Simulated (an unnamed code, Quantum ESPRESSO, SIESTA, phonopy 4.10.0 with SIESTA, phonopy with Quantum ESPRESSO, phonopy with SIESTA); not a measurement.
# MgPbS3 (Pm-3m): converging finite-displacement phonons, part 2 of 2

Aim: how the phonons of MgPbS3 (Pm-3m) from displaced cells move with one setting.

Quantum ESPRESSO 7.5; DFT LDA, plane waves, GBRV ultrasoft pseudopotentials (first level; the others are named where they enter).

So far, highest optical zone-centre mode (no LO-TO term) (cm⁻¹): step 5 (force constants by phonopy, Quantum ESPRESSO LDA (own cell)) 367; step 7 (from forces to phonons, smearing 0.1 eV) 392; step 10 (force constants by phonopy, smearing 0.02 eV) 392; step 13 (from forces to phonons, smearing 0.05 eV) 392; step 16 (force constants by phonopy, smearing 0.2 eV) 392.

The structure was built from a prototype and need not be the compound's stable phase.

## 18. Displaced cells, smearing 0.4 eV

forces.py reads:

```python
import os
import numpy as np
from ase.io import read, write
from ase.units import Rydberg
from ase.calculators.siesta import Siesta
from ase.calculators.siesta.parameters import Species
from glob import glob

def calculator(label):
    return Siesta(label='siesta', directory=label, command='mpirun -n 4 siesta < PREFIX.fdf > PREFIX.out', xc='PW92', basis_set='DZP',
                  energy_shift=0.002 * Rydberg, mesh_cutoff=800 * Rydberg, spin='non-polarized', pseudo_path=os.path.abspath('pseudo'), symlink_pseudos=True,
                  species=[Species(symbol=e, basis_set='DZP', pseudopotential=e + '.psml') for e in ['Mg', 'Pb', 'S']],
                  fdf_arguments={'kgrid.MonkhorstPack': ['8 0 0 0.0', '0 8 0 0.0', '0 0 8 0.0'], 'SCF.DM.Tolerance': 1e-6, 'MaxSCFIterations': 200, 'SCF.MustConverge': True,
                                 'ElectronicTemperature': '0.4 eV', 'SCF.Mixer.Weight': 0.2, 'SCF.Mixer.History': 8, 'Diag.ParallelOverK': True,
                                 'Grid.CellSampling': ['0.5 0.5 0.0', '0.5 0.0 0.5', '0.0 0.5 0.5']})

forces = []
for name in sorted(glob('POSCAR-*')):
    atoms = read(name, format='vasp')
    atoms.calc = calculator(name.replace('POSCAR', 'disp'))
    forces.append(atoms.get_forces())
    print(name, 'energy', round(atoms.get_potential_energy(), 6), 'eV  largest force', round(float(abs(forces[-1]).max()), 5), 'eV/A', flush=True)
np.save('forces.npy', np.array(forces))
```

POSCAR reads:

```
Mg Pb S 
 1.0000000000000000
     5.0299794999999987    0.0000000000000000    0.0000000000000000
     0.0000000000000000    5.0299794999999987    0.0000000000000000
     0.0000000000000000    0.0000000000000000    5.0299794999999987
 Mg  Pb  S  
   1   1   3
Direct
  0.0000000000000000  0.0000000000000000  0.0000000000000000
  0.5000000000000000  0.5000000000000000  0.5000000000000000
  0.5000000000000000  0.5000000000000000  0.0000000000000000
  0.5000000000000000  0.0000000000000000  0.5000000000000000
  0.0000000000000000  0.5000000000000000  0.5000000000000000
```

displace.py reads:

```python
import phonopy
from phonopy.interface.calculator import read_crystal_structure, write_supercells_with_displacements

cell, info = read_crystal_structure('POSCAR', interface_mode='vasp')
ph = phonopy.Phonopy(cell, supercell_matrix=[1, 1, 1], primitive_matrix='P')
ph.generate_displacements(distance=0.02)
write_supercells_with_displacements('vasp', ph.supercell, ph.supercells_with_displacements)
ph.save('phonopy_disp.yaml')
print(len(ph.supercells_with_displacements), 'displaced supercells of', len(ph.supercell), 'atoms')
```

Run with:

```
> python displace.py
> python forces.py
```

The largest force components lie between 0.030 and 0.26 eV/Å.

## 19. From forces to phonons, smearing 0.4 eV

phonons.py reads:

```python
import numpy as np
import phonopy

ph = phonopy.load('phonopy_disp.yaml', produce_fc=False, is_nac=False)
f = np.load('forces.npy')
ph.forces = f - f.mean(axis=1, keepdims=True)
ph.produce_force_constants()
ph.symmetrize_force_constants()
ph.run_qpoints([[0, 0, 0]])
print('THz', np.round(ph.qpoints.frequencies[0], 3))
ph.set_irreps([0, 0, 0], degeneracy_tolerance=0.05)
ph.show_irreps()
```

Run with:

```
> python phonons.py
```

The highest optical mode goes from 367 cm⁻¹ in the first run to 393 cm⁻¹ in the same cell.

## 20. Side by side: Quantum ESPRESSO LDA GBRV ultrasoft 45 (own cell) and SIESTA LDA DZP, width 0.4 eV

Numbers from this step:

```yaml
root_mean_square_difference: 29.22 cm⁻¹
largest_difference: 35.55 cm⁻¹
```

Optical modes, paired by symmetry label. Frequencies side by side, by row:

```tsv
q (reciprocal lattice)	mode	Quantum ESPRESSO LDA GBRV ultrasoft 45 (own cell) (cm⁻¹)	SIESTA LDA DZP, width 0.4 eV (cm⁻¹)
0 0 0	1	-200	-173.9
0 0 0	2	-200	-173.9
0 0 0	3	-200	-173.9
0 0 0	4	-183.7	-148.2
0 0 0	5	-183.7	-148.2
0 0 0	6	-183.7	-148.2
0 0 0	7	-16.59	-44.97
0 0 0	8	-16.59	-44.97
0 0 0	9	-16.59	-44.97
0 0 0	13	366.8	392.5
0 0 0	14	366.8	392.5
0 0 0	15	366.8	392.5
```

The largest difference on the solved modes is 35.5 cm⁻¹, 9.7 % of the first level's highest frequency, on a mode that goes from 184i to 148i cm⁻¹.

## 21. The ladder

Results are set side by side.

Optical modes at the zone centre, no LO-TO term. Levels:

```tsv
level	volume (Å³/atom)	highest (cm⁻¹)	median (cm⁻¹)	lowest optical (cm⁻¹)	imaginary modes
Quantum ESPRESSO LDA GBRV ultrasoft 45 (own cell)	25.45	366.8	-100.2	-200	9
SIESTA LDA DZP, width 0.1 eV	25.45	391.7	-113.9	-188.3	9
SIESTA LDA DZP, width 0.02 eV	25.45	391.6	-114.8	-222.4	9
SIESTA LDA DZP, width 0.05 eV	25.45	391.9	-115.1	-199.8	9
SIESTA LDA DZP, width 0.2 eV	25.45	391.7	-106.8	-184.8	9
SIESTA LDA DZP, width 0.4 eV	25.45	392.5	-96.6	-173.9	9
```

The highest mode spans 366.8 to 392.5 cm⁻¹ over the rows.

## 22. Summary of results

- space group after relaxation: Pm-3m
- highest and lowest optical mode, Quantum ESPRESSO LDA GBRV ultrasoft 45 (own cell): 367 and -200 cm⁻¹
- highest and lowest optical mode, SIESTA LDA DZP, width 0.1 eV: 392 and -188 cm⁻¹
- highest and lowest optical mode, SIESTA LDA DZP, width 0.02 eV: 392 and -222 cm⁻¹
- highest and lowest optical mode, SIESTA LDA DZP, width 0.05 eV: 392 and -200 cm⁻¹
- highest and lowest optical mode, SIESTA LDA DZP, width 0.2 eV: 392 and -185 cm⁻¹
- highest and lowest optical mode, SIESTA LDA DZP, width 0.4 eV: 392 and -174 cm⁻¹
- highest optical zone-centre mode (no LO-TO term) (first level): 366.8 cm⁻¹

What this shows: No other member holds the modes within 4 cm⁻¹ of width 0.1 eV; the nearest moves one by 14.1 cm⁻¹, so the series doesn't show convergence. Against the plane-wave reference width 0.1 eV misses by 5.1 % of its highest frequency (root mean square), an offset that the series doesn't resolve (program, basis, potentials). With Quantum ESPRESSO LDA the optical modes of MgPbS3 at the zone centre run from 200i to 367 cm⁻¹, so the structure is a saddle point at this level. Every level has imaginary modes at the zone centre, so this structure is a saddle point. All members share one cell. These are harmonic frequencies at zero temperature: anharmonic shifts and linewidths and thermal expansion are left out. Spin-orbit coupling is left out, which can matter for the heavy elements here. The functional closes or nearly closes the gap here, so the crystal was run with smearing as for a metal, whatever it is in nature. The unnamed code's run uses PAW files made for PBE under another functional. The structure is a hypothetical one, built on a prototype.

[Host names and launcher messages were left out of these logs when they were recorded.]

[Logs are printed without paths, hosts, clocks, repeated set-up lines and the standing remarks that a program may print on its own settings, such as how far it seeks lower states.]

[Hosts, paths, dates, database ids (printed as entryN), source tags and the programs' standing remarks are cut or masked in the printed files.]
